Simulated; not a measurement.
**Ti2CF2 MXene monolayer in a perpendicular field**

The cell holds 5 atoms: 2 F, 2 Ti and 1 C. Its edges and angles: a = 3.030 Å, b = 3.030 Å, c = 22.790 Å, α = 90.0°, β = 90.0°, γ = 120.0°. Vacuum lies along c.

- method: plane-wave DFT, PBE-D3(BJ), built-in PAW (set soft_1); PAW set soft_1 (and 1 further level or step)
- program: unnamed code
- settings of one run: cutoff 420 eV, 18×18×1 k-mesh, smearing width 0.02585 eV, 1 layers, stack Ti2CF2 MXene monolayer, PAW set soft 1
- cost: 4 runs, 84 s in all on 2 threads of AMD EPYC 9R14 (Zen 4), shared host (the runs of this entry)
- notes: The program’s warnings: xc potential rough in thin density. The first relaxation ran with spin and lost its moment, and the later runs have none; other magnetic states were not tried. The MXene’s terminations sit over the metal atoms of its far layer; the site over carbon or nitrogen, which some compounds prefer, was not run.
- gap without field: none
- work function, upper face: 4.79 eV
- equivalent conductor thickness, atoms held: 5.04 Å

The induced dipole equals that of a perfect conductor 5.04 Å thick, while the outer atoms lie 4.79 Å apart. There is no gap over 0.03 eV, with or without the field.

[Hosts, paths, dates, database ids (printed as entryN), source tags and the programs' standing remarks are cut or masked in the printed files.]

[Maps of the electrostatic potential energy from the program leave out the sawtooth potential of an applied field or a dipole correction, so their vacuum need not be flat; planar profiles and work functions include it.]
